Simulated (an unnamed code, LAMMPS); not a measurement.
# Amorphous ZrO2 at 4.68 g/cm^3 (84 atoms): geometry optimisation, part 4 of 4

How does amorphous ZrO2 at 4.68 g/cm^3 (84 atoms) relax, and what do bonds, charges and levels look like afterwards?

unnamed code; Kohn-Sham DFT, PBE, PAW (set soft_2), plane waves.

The cell: 28 Zr and 56 O. The quench rate of 50 K/ps is orders of magnitude faster than experiment. The starting topology of bonds comes from the classical model. Only the Γ point is sampled in the main run, in a cell whose shortest periodic width is 11 Å.

So far. Step 4 (Relaxation): The relaxation changed the energy by -31.5 meV/atom, and atoms moved by 0.28 Å r.m.s., 0.99 Å at most. Step 7 (K-mesh 2×2×2): Forces differ from those of the single point at the relaxed geometry by 10 meV/Å r.m.s.; the energy by -0.71 meV/atom. It took 3.9 min and 10 cycles; the reference's time can't be set against it, since the two runs asked for unlike analyses.

## Step 8: Functional HSE06

HSE06 mixes in a quarter of exact exchange at short range, which counters self-interaction, at a higher cost.

This step: Kohn-Sham DFT, HSE06, PAW (set soft_2), plane waves (unnamed code).

The input, input.yaml:

```yaml
crystal:
  lattice:
    - [10.6975, 0.0, 0.0]
    - [0.0, 10.6975, 0.0]
    - [0.0, 0.0, 10.6975]
  atoms:
    [... the 84 atom lines of step 6 ...]
kpoints:
  mp_grid: { grid: [1, 1, 1] }
hamiltonian:
  xc: hse06
scf:
  occupations: { method: fermi_dirac, width: 0.025 }
output:
  forces: true
  stress: true
  populations: true
  dos:
    method: { smearing: { sigma: 0.08 } }
    de: 0.05
    projected: { site_lists: { O: [O], Zr: [Zr] } }
  eigenvalues: true
```

The run is started by

```
$ dft run input.yaml --threads 4 --pin off --max-ram 8192MiB --backend cpu --events-out ev --progress --plain --runs-dir out
```

Numbers of over 12 decimals in the logs are rounded to 6 here.

Output:

```text
Warning: output.stress: scf.convergence.dr2_threshold = 1e-7 eV (the SCF's general default) is looser than the 1.6e-9 eV advised for a printed stress (1e-10 eV for each atom of the cell: 84, of which 16 are counted). What an SCF threshold leaves in a stress goes as its square root, and in the free energy as the threshold itself, and one threshold admits the most on a small cell: [...]
Warning: output.stress: scf.exx.energy_threshold = 1e-6 eV is looser than the 1.6e-7 eV advised for a stress under a hybrid functional (1e-8 eV for each atom of the cell: 84, of which 16 are counted). Every SCF of the exchange loop can meet its threshold on dr2 while the loop round them stops early: [...]
exact exchange: scf.exx.singularity resolves to wigner_seitz, which cuts the screened interaction at the faces of the exchange supercell's Wigner-Seitz cell, so that each pair interacts once, at the shortest of its separations (the periodic images that this leaves out come, [...]
[...]
Crystal: 84 atoms, lattice volume = 1224.185 Å³
Basis set: ecut = 420 eV, 23847 PW (Γ), exchange–correlation on 144×144×144 points (8 copies of the dense FFT grid, shifted against one another)
Bands: 420, of which v1, the nominal top of the filled ones, is band 336 counted from 1 (335 counted from 0)
Symmetry: 1 space group operations
[...]
k-points: 1
[...]
SCF iter   1: F=—  HF=-149058.796078 eV  |F-HF|=—  |Δ(HF+E_count)|=         —  Δρ=3.86e-3  dr2=1.87e-1  ethr=1.77e-3  ⟨swp⟩=6.0  Hψ=1877  notcnv=0
[...]
SCF iter   4: F=—  HF=-149058.804563 eV  |F-HF|=—  |Δ(HF+E_count)|=   3.36e-3  Δρ=7.02e-4  dr2=5.93e-3  ethr=2.13e-6  ⟨swp⟩=11.0  Hψ=1041  notcnv=0  defer=1
SCF iter   5: F=-149058.804401 eV  HF=-149058.804335 eV  |F-HF|=6.56e-5  |Δ(HF+E_count)|=   2.28e-4  Δρ=1.78e-4  dr2=2.37e-4  ethr=8.82e-7  ⟨swp⟩=5.0  Hψ=932  notcnv=0  defer=1
SCF 1 stopped early in 5 iterations: F = -149058.804401 eV  dr2 = 2.37e-4
[...]
Exchange kernel: α = 0.2500, screened, ω = 0.2079 Å⁻¹, Wigner–Seitz truncation, v(0) = 936.6145 eV·Å³, q-mesh 1×1×1, nearest image of the exchange supercell L = 10.70 Å, pair-density grid 54×54×54, without the augmentation charges, whose exchange is taken in its separable form (sized by the pseudopotential files, [...]
Frozen-core exchange: fock
SCF iter   1: F=—  HF=-149116.084458 eV  |F-HF|=—  |Δ(HF+E_count)|=         —  Δρ=1.33e-2  dr2=3.69e0  ethr=3.52e-7  ⟨swp⟩=8.0  Hψ=2410  notcnv=0
[...]
SCF iter   7: F=—  HF=-149115.312335 eV  |F-HF|=—  |Δ(HF+E_count)|=   6.08e-3  Δρ=2.67e-4  dr2=8.91e-4  ethr=6.93e-8  ⟨swp⟩=4.0  Hψ=1325  notcnv=0
SCF iter   8: F=-149115.312054 eV  HF=-149115.312109 eV  |F-HF|=5.51e-5  |Δ(HF+E_count)|=   2.26e-4  Δρ=6.60e-5  dr2=7.23e-5  ethr=6.93e-8  ⟨swp⟩=4.0  Hψ=964  notcnv=0
SCF 2 stopped early in 8 iterations: F = -149115.312054 eV  dr2 = 7.23e-5
  Residual-converged pass: ⟨swp⟩=4.0  Hψ=1277  notcnv=0  max |occ|·‖R‖ = 4.2e-6 eV (tolerance 6.7e-6 eV)  dr2=7.23e-5  dr2_onsite=3.12e-6  max |Δocc| = 0.0e0
[...]
hybrid outer 1: dexx = +4.726e-1 eV, tail = 4.23e-4 eV
[...]
Frozen-core exchange: fock
SCF iter   1: F=—  HF=-149115.308808 eV  |F-HF|=—  |Δ(HF+E_count)|=         —  Δρ=5.65e-5  dr2=2.42e-5  ethr=3.15e-7  ⟨swp⟩=11.0  Hψ=1237  notcnv=0
[...]
SCF iter   6: F=—  HF=-149115.308815 eV  |F-HF|=—  |Δ(HF+E_count)|=   2.00e-7  Δρ=1.50e-6  dr2=1.68e-8  ethr=4.21e-12 (applied; sched 2.49e-12)  ⟨swp⟩=8.0  Hψ=1414  notcnv=0  defer=4
SCF iter   7: F=-149115.308815 eV  HF=-149115.308815 eV  |F-HF|=5.82e-10  |Δ(HF+E_count)|=   4.02e-9  Δρ=3.72e-7  dr2=2.42e-9  ethr=4.18e-12 (applied; sched 2.47e-12)  ⟨swp⟩=4.0  Hψ=769  notcnv=0
SCF 3 converged in 7 iterations: F = -149115.308815 eV  dr2 = 2.42e-9
[...]
hybrid outer 2: dexx = +1.187e-5 eV, tail = 5.29e-8 eV, Δε = 2.82e-3 eV (about 3.38e-5 eV left of the loop's levels), ΔF = 5.62e-3 eV/Å (tail 3.17e-4)
hybrid SCF converged: 2 outer / 15 inner (+5 warm-up), last move |dexx| = 1.19e-5 eV, tail = 5.29e-8 eV
Stability not checked: this state was not tested for a lower state beside it, because the functional holds exact exchange (a hybrid, or Hartree-Fock), whose exchange loop this test does not read (fock_operator; see scf.lower_state_search)
Free energy (F): -149115.308816 eV
Frozen-core exchange: fock
[...]
Internal energy: -149115.308816 eV  (E = F + TS)
E sigma→0 (E₀):  -149115.308816 eV
Fermi energy:    8.770784 eV
[...]
Σ components = -149115.308816   (vs F -149115.308816, Δ=2.91e-11)
--- Forces (eV/Å), atoms counted from 1 ---
  atom   1  Zr     0.01568034     0.00871084    -0.07405210
  atom   2  Zr     0.07846641     0.00338477    -0.18235827
  atom   3  Zr    -0.00094839    -0.25740129    -0.02560644
  atom   4  Zr     0.05886568     0.08403392     0.02936371
[...]
atom  84  O     -0.00312690    -0.02906624     0.06237584
  max |Σ_I F_I| component: 2.53e-4 eV/Å
--- Stress (GPa, compression-positive) ---
      -10.097099       0.863238       0.679998
        0.863238     -10.985966       0.591742
        0.679998       0.591742     -10.054578
  P = ⅓ Tr σ = -10.3792 GPa (-103.792 kbar)
--- Band table (eV) ---
[...]
--- Löwdin populations: 84 sites ---
  site symbol       q [e]
     0     Zr     10.3245
     1     Zr     10.3923
     2     Zr     10.3716
[...]
83      O      6.8049
  spilling = 0.005032 (of n_electrons = 672.000000)
```

The job ended after 6.4 min (4 threads of Arm Neoverse V1, shared host; peak memory 4.3 GiB; 25 min of CPU time).

The program notes that the exchange threshold is loose for the stress and the SCF threshold is loose for the stress.

Geometry and reference: those of the single point at the relaxed geometry.

Forces differ from those of the single point at the relaxed geometry by 112 meV/Å r.m.s.; the pressure by -4.8 GPa and the gap by +1.5 eV. It took 6.4 min and 20 cycles; the reference's time can't be set against it, since the two runs asked for unlike analyses.

The run gave:

| Item | Value |
| --- | --- |
| free energy | -149115.3088 eV |
| free energy per atom | -1775.1822 eV/atom |
| SCF cycles | 20 |
| pressure | -10.38 GPa |
| r.m.s. force component | 0.1115 eV/Å |
| longest force | 0.5309 eV/Å |
| Fermi energy | 8.771 eV |
| gap (highest filled to lowest empty level) | 5.188 eV |
| spilling of the projection | 0.005032 |

Length of the force by element and coordination:

```
element  coordination  atoms  mean length of the force (eV/Å)  spread   least   most
      O           all     56                            0.175  0.0928  0.0482  0.531
      O             2      8                            0.216   0.137  0.0652  0.531
      O             3     40                            0.181  0.0812   0.061  0.351
      O             4      8                            0.108  0.0471  0.0482  0.201
     Zr           all     28                            0.158  0.0912  0.0477  0.450
     Zr             5      6                            0.197  0.0512   0.107  0.259
     Zr             6     16                            0.141  0.0699  0.0477  0.340
     Zr             7      6                            0.162   0.144  0.0533  0.450
```

Löwdin charges by element and coordination (they lack the spilled electrons, 0.040 e an atom on average):

```
element  coordination  atoms  mean charge (e)  spread   least    most
      O           all     56           -0.756  0.0328  -0.829  -0.639
      O             2      8           -0.712  0.0398  -0.771  -0.639
      O             3     40           -0.760  0.0243  -0.829  -0.717
      O             4      8           -0.778  0.0226  -0.798  -0.727
     Zr           all     28             1.63   0.024    1.57    1.68
     Zr             5      6             1.63  0.0351    1.57    1.68
     Zr             6     16             1.63  0.0185    1.59    1.66
     Zr             7      6             1.64  0.0228    1.60    1.68
```

States in the cell by windows of 1 eV, zero at the Fermi level; the larger projections on atomic orbitals stand beside the total:

```
from (eV)  to (eV)  total   O p  Zr d
      -10       -8    0.0   0.0   0.0
       -8       -7   12.4   8.8   2.9
       -7       -6   66.1  47.3  15.8
       -6       -5   73.8  56.8  13.7
       -5       -4   77.2  65.3   8.7
       -4       -3   84.9  77.6   4.9
       -3       -2   21.6  20.4   0.7
       -2        2    0.0   0.0   0.0
        2        3    9.7   0.8   8.1
        3        4   66.0   5.7  55.4
        4        5   66.3   8.8  51.5
```

Between -26 and -10 eV lie 112 more states.

The stored curve holds about 448 of the 672 electrons; the rest, give or take the few that broadening carries across the Fermi level, lie in deeper levels below its range.

The levels nearest the highest filled one (over half full), pooled over k-points and spins:

| level less the highest filled one (eV) | occupation |
| --- | --- |
| -0.276 | 2 |
| -0.228 | 2 |
| -0.209 | 2 |
| -0.183 | 2 |
| -0.113 | 2 |
| 0 | 2 |
| 5.19 | 0 |
| 5.37 | 0 |
| 5.44 | 0 |
| 5.50 | 0 |
| 5.55 | 0 |
| 5.65 | 0 |

## Step 9: Functional r2SCAN (500 eV)

The meta-GGA r2SCAN uses the kinetic energy density as well as the density and its gradient. Besides, the cutoff goes from 420 to 500 eV.

This step: Kohn-Sham DFT, r2SCAN, PAW (set soft_2), plane waves (unnamed code).

Edit input.yaml of step 8 so:

```diff
@@ -10,3 +10,3 @@
 hamiltonian:
-  xc: hse06
+  xc: r2scan
 scf:
```

Output:

```text
[...]
Crystal: 84 atoms, lattice volume = 1224.185 Å³
Basis set: ecut = 500 eV, 31103 PW (Γ), exchange–correlation on 320×320×320 points (64 copies of the dense FFT grid, shifted against one another)
Bands: 420, of which v1, the nominal top of the filled ones, is band 336 counted from 1 (335 counted from 0)
Symmetry: 1 space group operations
[...]
k-points: 1
[...]
SCF iter   1: F=—  HF=-149450.977558 eV  |F-HF|=—  |Δ(HF+E_count)|=         —  Δρ=1.41e-2  dr2=3.20e0  dr2_τ=4.70e0  ethr=1.77e-3  ⟨swp⟩=5.0  Hψ=1390  notcnv=0  defer=47
[...]
SCF iter  10: F=—  HF=-149451.882815 eV  |F-HF|=—  |Δ(HF+E_count)|=   1.59e-7  Δρ=3.23e-6  dr2=1.18e-7  dr2_τ=1.48e-8  ethr=1.49e-11  ⟨swp⟩=12.0  Hψ=1969  notcnv=0
SCF iter  11: F=-149451.882815 eV  HF=-149451.882815 eV  |F-HF|=7.83e-9  |Δ(HF+E_count)|=   8.00e-9  Δρ=8.90e-7  dr2=9.65e-9  dr2_τ=1.11e-9  ethr=1.49e-11  ⟨swp⟩=4.0  Hψ=1153  notcnv=0
SCF 1 converged in 11 iterations: F = -149451.882815 eV  dr2 = 9.65e-9
[...]
SCF converged after 11 iterations
Free energy (F): -149451.882815 eV
[...]
Internal energy: -149451.882815 eV  (E = F + TS)
E sigma→0 (E₀):  -149451.882815 eV
Fermi energy:    8.944153 eV
[...]
Σ components = -149451.882815   (vs F -149451.882815, Δ=0.00e0)
--- Forces (eV/Å), atoms counted from 1 ---
  atom   1  Zr     0.02868100    -0.00451585    -0.02071966
  atom   2  Zr     0.03756640     0.00689933    -0.05291726
  atom   3  Zr     0.03786693    -0.08723840     0.00235618
  atom   4  Zr     0.03234181    -0.04107392    -0.01365154
[...]
atom  84  O     -0.02303819    -0.03413518     0.03255695
  max |Σ_I F_I| component: 2.76e-5 eV/Å
--- Stress (GPa, compression-positive) ---
       -8.348410       0.880578       0.629373
        0.880579      -9.184413       0.561117
        0.629372       0.561117      -8.261607
  P = ⅓ Tr σ = -8.5981 GPa (-85.981 kbar)
--- Band table (eV) ---
[...]
--- Löwdin populations: 84 sites ---
  site symbol       q [e]
     0     Zr     10.3898
     1     Zr     10.4589
     2     Zr     10.4374
[...]
83      O      6.7776
  spilling = 0.004592 (of n_electrons = 672.000000)
```

Run time: 55 s. Hardware: 4 threads; peak memory 3.4 GiB.

Geometry and reference: those of the single point at the relaxed geometry.

Forces differ from those of the single point at the relaxed geometry by 38 meV/Å r.m.s.; the pressure by -3.0 GPa and the gap by +0.46 eV. It took 55 s and 11 cycles; the reference's time can't be set against it, since the two runs asked for unlike analyses.

## Step 10: Functional PBEsol

PBEsol restores the gradient expansion of exchange for slowly varying densities and usually gives shorter bonds in solids than PBE.

This step: Kohn-Sham DFT, PBEsol, PAW (set soft_2), plane waves (unnamed code).

Edit input.yaml of step 9 so:

```diff
@@ -10,3 +10,3 @@
 hamiltonian:
-  xc: r2scan
+  xc: pbesol
 scf:
```

Output:

```text
[...]
Crystal: 84 atoms, lattice volume = 1224.185 Å³
Basis set: ecut = 420 eV, 23847 PW (Γ), exchange–correlation on 144×144×144 points (8 copies of the dense FFT grid, shifted against one another)
Bands: 420, of which v1, the nominal top of the filled ones, is band 336 counted from 1 (335 counted from 0)
Symmetry: 1 space group operations
[...]
k-points: 1
[...]
SCF iter   1: F=—  HF=-147143.059578 eV  |F-HF|=—  |Δ(HF+E_count)|=         —  Δρ=1.52e-2  dr2=2.50e0  ethr=1.77e-3  ⟨swp⟩=5.0  Hψ=1574  notcnv=0  defer=40
[...]
SCF iter  10: F=—  HF=-147142.516182 eV  |F-HF|=—  |Δ(HF+E_count)|=   3.97e-7  Δρ=4.23e-6  dr2=2.22e-7  ethr=1.49e-11  ⟨swp⟩=12.0  Hψ=1918  notcnv=0
SCF iter  11: F=-147142.516182 eV  HF=-147142.516182 eV  |F-HF|=2.20e-8  |Δ(HF+E_count)|=   3.85e-8  Δρ=9.29e-7  dr2=1.45e-8  ethr=1.49e-11  ⟨swp⟩=2.0  Hψ=1210  notcnv=0
SCF 1 converged in 11 iterations: F = -147142.516182 eV  dr2 = 1.45e-8
[...]
SCF converged after 11 iterations
Free energy (F): -147142.516182 eV
[...]
Internal energy: -147142.516182 eV  (E = F + TS)
E sigma→0 (E₀):  -147142.516182 eV
Fermi energy:    8.888256 eV
[...]
Σ components = -147142.516182   (vs F -147142.516182, Δ=0.00e0)
--- Forces (eV/Å), atoms counted from 1 ---
  atom   1  Zr    -0.01009574     0.02975985    -0.04372271
  atom   2  Zr    -0.07757681    -0.08628741    -0.07431334
  atom   3  Zr    -0.06361801     0.00939700    -0.07707468
  atom   4  Zr     0.00143040     0.07933501     0.10757801
[...]
atom  84  O     -0.04720902     0.00464260     0.03218312
  max |Σ_I F_I| component: 5.69e-5 eV/Å
--- Stress (GPa, compression-positive) ---
       -9.986230       0.864795       0.657483
        0.864795     -10.959402       0.565253
        0.657483       0.565253      -9.942822
  P = ⅓ Tr σ = -10.2962 GPa (-102.962 kbar)
--- Band table (eV) ---
[...]
--- Löwdin populations: 84 sites ---
  site symbol       q [e]
     0     Zr     10.5209
     1     Zr     10.5742
     2     Zr     10.5565
[...]
83      O      6.7136
  spilling = 0.004575 (of n_electrons = 672.000000)
```

The job ended after 24 s (4 threads; peak memory 1.7 GiB).

Geometry and reference: those of the single point at the relaxed geometry.

Forces differ from those of the single point at the relaxed geometry by 69 meV/Å r.m.s.; the pressure by -4.7 GPa and the gap by -0.061 eV.

## Step 11: All settings compared

Each row is set against the single point at the relaxed geometry (Kohn-Sham DFT, PBE, PAW (set soft_2), plane waves; r.m.s. force component 0.0115 eV/Å). Energies are set beside the reference only for runs with its functional, potentials and electron count. Times are for 4 threads of Arm Neoverse V1, shared host. The reference's time includes grids, which some other runs skip.

```csv
run,"Δ force, r.m.s. (meV/Å)",Δ energy (meV/atom),Δ pressure (GPa),Δ gap (eV),cycles,time,host memory (GiB)
reference,-,-,-,-,10,23 s,1.7
k-mesh 2×2×2,10.2,-0.711,0.007,-0.0027,10,3.9 min,5.9
functional HSE06,112,-,-4.79,1.52,20,6.4 min,4.3
functional r2SCAN (500 eV),38.3,-,-3.01,0.463,11,55 s,3.4
functional PBEsol,69.0,-,-4.71,-0.0612,11,24 s,1.7
```

## Step 12: Outcome

```yaml
energy_change_in_the_relaxation: -31.54 meV/atom
r_m_s_displacement: 0.28 Å
largest_displacement: 0.991 Å
free_energy_per_atom: -1774.5091 eV/atom
pressure: -5.586 GPa
r_m_s_force_component: 0.01154 eV/Å
spacing_of_highest_filled_and_lowest_empty_level: 3.67 eV
wall_time_of_the_7_dft_runs: 15 min
```

**Reading.** Relaxation lowers the energy by 31.5 meV/atom and moves atoms by 0.28 Å r.m.s.; the r.m.s. force component goes from 0.48 to 0.012 eV/Å. By the final cutoffs 7 of 170 bonded pairs parted and 5 joined. From the first step to the last the energy fell by 2.650 eV, and the largest move was 0.99 Å (O60). The O-Zr bonds go from 2.173 Å (spread 0.102) to 2.166 Å (spread 0.146), and their number from 170 to 168. Counting bonds as in the table, 71 % of O atoms have 3 and 57 % of Zr atoms have 6 bonded neighbours. The highest filled and lowest empty levels differ by 3.67 eV (at Γ alone); a semilocal functional tends to put such gaps too low. In a disordered cell it changes from sample to sample, and tail or defect levels can set it.

Among the changes of functional, dispersion, potentials or spin set against this reference, functional HSE06 moves the forces most, by 112 meV/Å r.m.s. The gap changes by +1.52 eV with HSE06.

**Limits.** The starting topology of bonds comes from the classical model; in DFT 7 of its 170 bonded pairs passed out of the cutoffs and 5 came within them. The pressure of -5.6 GPa says that the cell would shrink at this level of theory.

[Logs are printed without paths, hosts, clocks, repeated set-up lines and the standing remarks that a program may print on its own settings, such as how far it seeks lower states.]

[Hosts, paths, dates, database ids (printed as entryN), source tags and the programs' standing remarks are cut or masked in the printed files.]
